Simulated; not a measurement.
# Photoemission of amorphous Ge, part 3 of 6

Aim: make a small model of amorphous Ge and see how disorder spreads its core levels and valence spectrum.

DFT, PBEsol, plane-wave PAW, default files, scalar-relativistic.

So far. Step 3 (Dynamics at 2200 K): Beyond half the shortest lattice vector, 4.5 Å, g(r) counts periodic images.

### 4. Dynamics at 1210 K

A short run with the thermostat set to 1210 K, starting from rest and too brief to equilibrate, lets it settle further; the cutoff and mesh are cut down, since only a plausible structure is wanted.

input.yaml

```yaml
crystal:
  lattice:
    - [8.9779155195, 0.0, 0.0]
    - [0.0, 8.9779155195, 0.0]
    - [0.0, 0.0, 8.9779155195]
  atoms:
    - { symbol: Ge, position: [0.2455463446, 0.4237501025, 0.8460956578] }
    - { symbol: Ge, position: [0.0280364093, 0.6000530847, 0.755542596] }
    - { symbol: Ge, position: [0.1603990467, 0.097679986, 0.2531437577] }
    - { symbol: Ge, position: [0.6307577028, 0.4942097647, 0.0612031796] }
    - { symbol: Ge, position: [0.5296222026, 0.6040354559, 0.3616751791] }
    - { symbol: Ge, position: [0.6510686012, 1.0392227447, 0.6477576643] }
    - { symbol: Ge, position: [0.7178626405, 0.2988979412, 0.3193312708] }
    - { symbol: Ge, position: [0.4909250082, 0.9278348537, 0.4555680294] }
    - { symbol: Ge, position: [0.7717498574, 0.2282965955, 0.0213913294] }
    - { symbol: Ge, position: [0.1978656762, 0.8447397727, 0.7321616017] }
    - { symbol: Ge, position: [0.7606748086, 0.7881423912, 0.5082990527] }
    - { symbol: Ge, position: [0.5460705384, 0.4850806302, 0.7785944907] }
    - { symbol: Ge, position: [0.7740569379, 0.6545146182, 0.8358837494] }
    - { symbol: Ge, position: [0.4632064031, 0.3107801416, 0.24273115] }
    - { symbol: Ge, position: [0.525491399, 0.8296416708, 0.7399290166] }
    - { symbol: Ge, position: [0.1233542534, 0.0689617265, 0.538231869] }
    - { symbol: Ge, position: [-0.0276383756, 0.389497355, 0.3716117333] }
    - { symbol: Ge, position: [0.4396316986, 1.028777342, 0.1558586758] }
    - { symbol: Ge, position: [0.0130382502, 0.3483475709, -0.0182929069] }
    - { symbol: Ge, position: [0.7061430363, 0.2872773016, 0.775051064] }
    - { symbol: Ge, position: [0.8660228009, -0.0367768334, 0.0481714937] }
    - { symbol: Ge, position: [0.6038135247, 0.8125701022, 0.0589712788] }
    - { symbol: Ge, position: [0.8937909718, 0.8978627922, 0.7282798623] }
    - { symbol: Ge, position: [1.0559156227, 0.3149953179, 0.6809709599] }
    - { symbol: Ge, position: [0.498047335, 0.2847482589, 0.5308808958] }
    - { symbol: Ge, position: [0.3541786907, 0.154457876, 0.744153835] }
    - { symbol: Ge, position: [0.7108171118, 1.0384568145, 0.2956929801] }
    - { symbol: Ge, position: [1.125510917, 1.101198307, 0.8594980453] }
    - { symbol: Ge, position: [0.8260974476, 0.6161515128, 0.3237741656] }
    - { symbol: Ge, position: [0.1848227596, 0.3854122374, 0.1846114288] }
kpoints:
  mp_grid: { grid: [1, 1, 1] }
scf:
  occupations: { method: fermi_dirac, width: 0.1 }
  n_extra_bands: 21
hamiltonian:
  xc: pbesol
  pseudopotentials: { kind: paw }
output:
  forces: true
basis:
  ecutwfc: 320
md:
  timestep: 2.5
  n_steps: 120
  ensemble: nvt_langevin
  temperature: 1210
  seed: 0
```

Started as:

```console
> dft run input.yaml --threads 4 --pin off --max-ram 20480MiB --backend cpu --events-out ev --progress --plain --runs-dir out
```

Numbers of over 12 decimals in the logs are rounded to 6 here.

What it wrote:

```text
[...]
Crystal: 30 atoms, lattice volume = 723.647 Å³
Basis set: ecut = 320 eV, 9435 PW (Γ), exchange–correlation on 108×108×108 points (8 copies of the dense FFT grid, shifted against one another)
Bands: 231, of which v1, the nominal top of the filled ones, is band 210 counted from 1 (209 counted from 0)
Symmetry: 1 space group operations
k-points: 1
[...]
SCF iter   1: F=—  HF=-127592.939638 eV  |F-HF|=—  |Δ(HF+E_count)|=         —  Δρ=7.84e-3  dr2=1.63e0  ethr=1.77e-3  ⟨swp⟩=5.0  Hψ=785  notcnv=0
[...]
SCF iter  10: F=-127592.506652 eV  HF=-127592.506652 eV  |F-HF|=1.29e-8  |Δ(HF+E_count)|=   1.80e-8  Δρ=1.14e-6  dr2=2.44e-8  ethr=7.14e-12  ⟨swp⟩=4.0  Hψ=718  notcnv=0
SCF 1 converged in 10 iterations: F = -127592.506652 eV  dr2 = 2.44e-8
[...]
md step     0: t =     0.00 fs  T =     0.0 K  F+E_penalty+E_count = -127592.50665213 eV  E_kin = 0.000000 eV  (10 SCF iters)
[...]
SCF iter   5: F=-127592.522026 eV  HF=-127592.522026 eV  |F-HF|=1.25e-8  |Δ(HF+E_count)|=   2.81e-8  Δρ=1.01e-6  dr2=1.84e-8  ethr=7.14e-12  ⟨swp⟩=4.0  Hψ=718  notcnv=0
SCF 2 converged in 5 iterations: F = -127592.522026 eV  dr2 = 1.84e-8
md step     1: t =     2.50 fs  T =    63.8 K  F+E_penalty+E_count = -127592.52202620 eV  E_kin = 0.247268 eV  (5 SCF iters)
[...]
SCF iter   6: F=-127592.572183 eV  HF=-127592.572183 eV  |F-HF|=1.92e-8  |Δ(HF+E_count)|=   1.61e-8  Δρ=1.04e-6  dr2=2.45e-8  ethr=7.14e-12  ⟨swp⟩=4.0  Hψ=718  notcnv=0
SCF 3 converged in 6 iterations: F = -127592.572183 eV  dr2 = 2.45e-8
md step     2: t =     5.00 fs  T =   141.9 K  F+E_penalty+E_count = -127592.57218326 eV  E_kin = 0.550130 eV  (6 SCF iters)
[... from here on, the SCF cycles and remarks between the steps are left out ...]
md step     3: t =     7.50 fs  T =   207.8 K  F+E_penalty+E_count = -127592.65716703 eV  E_kin = 0.805786 eV  (7 SCF iters)
md step     4: t =    10.00 fs  T =   250.3 K  F+E_penalty+E_count = -127592.76731679 eV  E_kin = 0.970445 eV  (7 SCF iters)
md step     5: t =    12.50 fs  T =   319.5 K  F+E_penalty+E_count = -127592.90669019 eV  E_kin = 1.238946 eV  (6 SCF iters)
md step     6: t =    15.00 fs  T =   405.7 K  F+E_penalty+E_count = -127593.07119223 eV  E_kin = 1.573082 eV  (6 SCF iters)
md step     7: t =    17.50 fs  T =   540.7 K  F+E_penalty+E_count = -127593.26402770 eV  E_kin = 2.096804 eV  (6 SCF iters)
md step     8: t =    20.00 fs  T =   591.8 K  F+E_penalty+E_count = -127593.48044836 eV  E_kin = 2.295046 eV  (6 SCF iters)
md step     9: t =    22.50 fs  T =   680.5 K  F+E_penalty+E_count = -127593.70202350 eV  E_kin = 2.638705 eV  (6 SCF iters)
md step    10: t =    25.00 fs  T =   808.8 K  F+E_penalty+E_count = -127593.91882166 eV  E_kin = 3.136553 eV  (8 SCF iters)
md step    11: t =    27.50 fs  T =   859.3 K  F+E_penalty+E_count = -127594.11692485 eV  E_kin = 3.332000 eV  (6 SCF iters)
md step    12: t =    30.00 fs  T =   924.4 K  F+E_penalty+E_count = -127594.29327255 eV  E_kin = 3.584490 eV  (6 SCF iters)
md step    13: t =    32.50 fs  T =   924.0 K  F+E_penalty+E_count = -127594.44708191 eV  E_kin = 3.583046 eV  (6 SCF iters)
md step    14: t =    35.00 fs  T =   950.0 K  F+E_penalty+E_count = -127594.58103231 eV  E_kin = 3.683762 eV  (6 SCF iters)
md step    15: t =    37.50 fs  T =  1029.9 K  F+E_penalty+E_count = -127594.69916804 eV  E_kin = 3.993684 eV  (6 SCF iters)
md step    16: t =    40.00 fs  T =  1092.1 K  F+E_penalty+E_count = -127594.80737181 eV  E_kin = 4.235128 eV  (5 SCF iters)
md step    17: t =    42.50 fs  T =  1191.2 K  F+E_penalty+E_count = -127594.91682916 eV  E_kin = 4.619342 eV  (6 SCF iters)
md step    18: t =    45.00 fs  T =  1215.0 K  F+E_penalty+E_count = -127595.02613455 eV  E_kin = 4.711675 eV  (6 SCF iters)
md step    19: t =    47.50 fs  T =  1174.5 K  F+E_penalty+E_count = -127595.13707153 eV  E_kin = 4.554286 eV  (6 SCF iters)
md step    20: t =    50.00 fs  T =  1197.5 K  F+E_penalty+E_count = -127595.23894937 eV  E_kin = 4.643558 eV  (8 SCF iters)
md step    21: t =    52.50 fs  T =  1213.9 K  F+E_penalty+E_count = -127595.33586237 eV  E_kin = 4.707245 eV  (5 SCF iters)
md step    22: t =    55.00 fs  T =  1240.6 K  F+E_penalty+E_count = -127595.43484734 eV  E_kin = 4.810842 eV  (6 SCF iters)
md step    23: t =    57.50 fs  T =  1241.5 K  F+E_penalty+E_count = -127595.52334755 eV  E_kin = 4.814173 eV  (6 SCF iters)
md step    24: t =    60.00 fs  T =  1150.3 K  F+E_penalty+E_count = -127595.59600715 eV  E_kin = 4.460762 eV  (5 SCF iters)
md step    25: t =    62.50 fs  T =  1161.0 K  F+E_penalty+E_count = -127595.65381595 eV  E_kin = 4.502176 eV  (5 SCF iters)
md step    26: t =    65.00 fs  T =  1108.6 K  F+E_penalty+E_count = -127595.69698194 eV  E_kin = 4.299002 eV  (5 SCF iters)
md step    27: t =    67.50 fs  T =  1167.0 K  F+E_penalty+E_count = -127595.72698452 eV  E_kin = 4.525467 eV  (6 SCF iters)
md step    28: t =    70.00 fs  T =  1264.7 K  F+E_penalty+E_count = -127595.74404876 eV  E_kin = 4.904122 eV  (5 SCF iters)
md step    29: t =    72.50 fs  T =  1310.0 K  F+E_penalty+E_count = -127595.74919462 eV  E_kin = 5.080053 eV  (6 SCF iters)
md step    30: t =    75.00 fs  T =  1205.0 K  F+E_penalty+E_count = -127595.74324218 eV  E_kin = 4.672914 eV  (8 SCF iters)
md step    31: t =    77.50 fs  T =  1186.3 K  F+E_penalty+E_count = -127595.72224788 eV  E_kin = 4.600411 eV  (6 SCF iters)
md step    32: t =    80.00 fs  T =  1118.9 K  F+E_penalty+E_count = -127595.67841442 eV  E_kin = 4.338843 eV  (5 SCF iters)
md step    33: t =    82.50 fs  T =  1080.1 K  F+E_penalty+E_count = -127595.62694692 eV  E_kin = 4.188502 eV  (6 SCF iters)
md step    34: t =    85.00 fs  T =  1144.5 K  F+E_penalty+E_count = -127595.58641838 eV  E_kin = 4.438290 eV  (6 SCF iters)
md step    35: t =    87.50 fs  T =  1175.0 K  F+E_penalty+E_count = -127595.53602392 eV  E_kin = 4.556416 eV  (6 SCF iters)
md step    36: t =    90.00 fs  T =  1285.0 K  F+E_penalty+E_count = -127595.47437812 eV  E_kin = 4.983093 eV  (5 SCF iters)
md step    37: t =    92.50 fs  T =  1205.2 K  F+E_penalty+E_count = -127595.41875761 eV  E_kin = 4.673627 eV  (5 SCF iters)
md step    38: t =    95.00 fs  T =  1133.4 K  F+E_penalty+E_count = -127595.38288733 eV  E_kin = 4.395153 eV  (6 SCF iters)
md step    39: t =    97.50 fs  T =  1077.5 K  F+E_penalty+E_count = -127595.38091773 eV  E_kin = 4.178206 eV  (5 SCF iters)
[...]
md step    76: t =   190.00 fs  T =   888.9 K  F+E_penalty+E_count = -127594.67736342 eV  E_kin = 3.447101 eV  (6 SCF iters)
md step    77: t =   192.50 fs  T =   906.7 K  F+E_penalty+E_count = -127594.59630328 eV  E_kin = 3.516057 eV  (6 SCF iters)
md step    78: t =   195.00 fs  T =   887.4 K  F+E_penalty+E_count = -127594.51521926 eV  E_kin = 3.441271 eV  (6 SCF iters)
md step    79: t =   197.50 fs  T =   925.1 K  F+E_penalty+E_count = -127594.44105484 eV  E_kin = 3.587184 eV  (6 SCF iters)
md step    80: t =   200.00 fs  T =   906.3 K  F+E_penalty+E_count = -127594.37283382 eV  E_kin = 3.514413 eV  (7 SCF iters)
md step    81: t =   202.50 fs  T =   848.6 K  F+E_penalty+E_count = -127594.31136604 eV  E_kin = 3.290604 eV  (6 SCF iters)
md step    82: t =   205.00 fs  T =   841.1 K  F+E_penalty+E_count = -127594.26729789 eV  E_kin = 3.261747 eV  (6 SCF iters)
md step    83: t =   207.50 fs  T =   759.1 K  F+E_penalty+E_count = -127594.25380487 eV  E_kin = 2.943832 eV  (6 SCF iters)
md step    84: t =   210.00 fs  T =   718.9 K  F+E_penalty+E_count = -127594.26653212 eV  E_kin = 2.787785 eV  (6 SCF iters)
md step    85: t =   212.50 fs  T =   729.6 K  F+E_penalty+E_count = -127594.30224443 eV  E_kin = 2.829169 eV  (6 SCF iters)
md step    86: t =   215.00 fs  T =   781.3 K  F+E_penalty+E_count = -127594.33778954 eV  E_kin = 3.029902 eV  (6 SCF iters)
SCF iter   1: F=—  HF=-127594.370125 eV  |F-HF|=—  |Δ(HF+E_count)|=         —  Δρ=1.24e-4  dr2=1.53e-4  ethr=3.28e-7  ⟨swp⟩=3.0  Hψ=730  notcnv=0
[...]
SCF iter   6: F=-127594.370480 eV  HF=-127594.370480 eV  |F-HF|=4.92e-9  |Δ(HF+E_count)|=   1.40e-8  Δρ=6.53e-7  dr2=6.97e-9  ethr=7.14e-12  ⟨swp⟩=4.0  Hψ=715  notcnv=0
SCF 88 converged in 6 iterations: F = -127594.370480 eV  dr2 = 6.97e-9
md step    87: t =   217.50 fs  T =   830.8 K  F+E_penalty+E_count = -127594.37048014 eV  E_kin = 3.221705 eV  (6 SCF iters)
SCF iter   1: F=—  HF=-127594.414011 eV  |F-HF|=—  |Δ(HF+E_count)|=
```

The job ended after 5.5 min (4 threads of Arm Neoverse V1, shared host; peak memory 0.7 GiB).

Rows from the run:

| time (fs) | T (K) | potential (meV/atom) |
| --- | --- | --- |
| 0.0 | 0 | 0.0 |
| 20.0 | 592 | -32.5 |
| 40.0 | 1092 | -76.7 |
| 60.0 | 1150 | -103.0 |
| 80.0 | 1119 | -105.7 |
| 100.0 | 1107 | -96.2 |
| 120.0 | 1251 | -101.2 |
| 140.0 | 1186 | -100.6 |
| 160.0 | 1075 | -95.0 |
| 180.0 | 1014 | -82.8 |
| 200.0 | 906 | -62.2 |
| 220.0 | 817 | -63.6 |
| 240.0 | 1027 | -83.8 |
| 260.0 | 1149 | -97.9 |
| 280.0 | 976 | -91.5 |
| 300.0 | 1019 | -73.6 |

Mean square displacement at the end: Ge 0.40 Å².

Positions (Å) and forces (eV/Å) at 300.0 fs:

```xyz
30
Lattice="8.978 0.000 0.000 0.000 8.978 0.000 0.000 0.000 8.978" Properties=species:S:1:pos:R:3:forces:R:3 pbc="T T T"
Ge    2.579    3.340    6.809   -1.195   -0.351   -0.275
Ge    0.640    5.150    6.841    0.056   -0.319    0.053
Ge    1.684    0.594    2.120    0.051   -1.466    0.071
Ge    6.239    4.932    0.364   -0.220   -1.698    0.158
Ge    4.705    5.766    2.998   -0.178    0.118    0.067
Ge    6.179   10.015    5.569   -0.025   -0.870    1.078
Ge    7.159    2.878    2.522   -1.165    0.081   -0.482
Ge    4.052    8.509    3.250    0.044   -0.260    0.425
Ge    6.773    2.019    0.164    0.641    0.278   -0.126
Ge    1.781    7.426    6.600   -0.634    0.739   -0.623
Ge    6.753    7.362    4.622    0.678   -0.025   -0.669
Ge    4.678    4.604    6.332    0.729    0.132   -0.955
Ge    6.817    6.089    6.741    0.645   -0.675    0.351
Ge    4.177    3.331    1.987   -0.218    0.401    0.113
Ge    4.458    7.313    6.009   -0.160   -0.178    0.395
Ge    1.099    0.484    4.601   -0.056   -0.449    0.173
Ge    0.117    3.941    3.146   -1.732    1.772    2.233
Ge    4.872    9.882    1.448    0.316   -0.268   -0.489
Ge    0.489    3.045   -0.262    0.253    0.196   -0.026
Ge    7.025    3.069    6.745   -2.853    0.462    0.783
Ge    8.369   -0.304    0.441   -0.206    0.763    1.785
Ge    6.146    7.407    0.215   -0.614    1.068    0.437
Ge    7.913    8.393    6.949    0.352    0.037   -1.015
Ge    9.075    2.695    5.758    2.331   -0.215   -0.994
Ge    5.419    3.068    4.329   -0.486    1.054   -0.336
Ge    3.547    1.353    5.366   -0.126    0.024    0.179
Ge    7.158    9.394    3.088    0.190   -0.702   -0.194
Ge   10.071    9.739    7.535    0.357    0.556   -0.433
Ge    7.113    6.102    2.450    1.052   -0.090    0.091
Ge    1.631    2.907    1.995    2.171   -0.115   -1.775
```

The pair distribution g(r), Ge–Ge has structure finer than the step of the table below, so its rows give means over 0.25 Å, whole bins alone (the curve runs from 0.0375 to 5.96 Å). Peaks (Å: height): 2.587: 3.09, 3.337: 1.23, 3.637: 1.18, 4.387: 1.31, 5.137: 1.33, 5.362: 1.43.

From the last frames. The pair distribution g(r), Ge–Ge by r; means over each step:

r (Å), pair distribution g(r), Ge–Ge and a bar:
```
     1.75       0.00 
     2.00       0.03 
     2.25       0.32 ####
     2.50       1.93 ##########################
     2.75       2.25 ##############################
     3.00       1.31 ##################
     3.25       0.93 ############
     3.50       0.70 #########
     3.75       0.88 ############
     4.00       0.90 ############
     4.25       0.96 #############
     4.50       0.95 #############
     4.75       0.87 ############
     5.00       1.13 ###############
     5.25       1.07 ##############
     5.50       0.99 #############
     5.75       0.80 ###########
```

Beyond half the shortest lattice vector, 4.5 Å, g(r) counts periodic images.

Numbers from this step:

```yaml
free_energy: -127594.7133 eV
energy_at_zero_smearing: -127594.5750 eV
smearing_term_ts: 0.2767 eV
fermi_energy: 7.266 eV
gap_by_band_count: 0.2371 eV
```

(Continued in part 4 of 6.)

[Logs are printed without paths, hosts, clocks, repeated set-up lines and the standing remarks that a program may print on its own settings, such as how far it seeks lower states.]

[Hosts, paths, dates, database ids (printed as entryN), source tags and the programs' standing remarks are cut or masked in the printed files.]

[Maps of the electrostatic potential energy from the program leave out the sawtooth potential of an applied field or a dipole correction, so their vacuum need not be flat; work functions include it.]
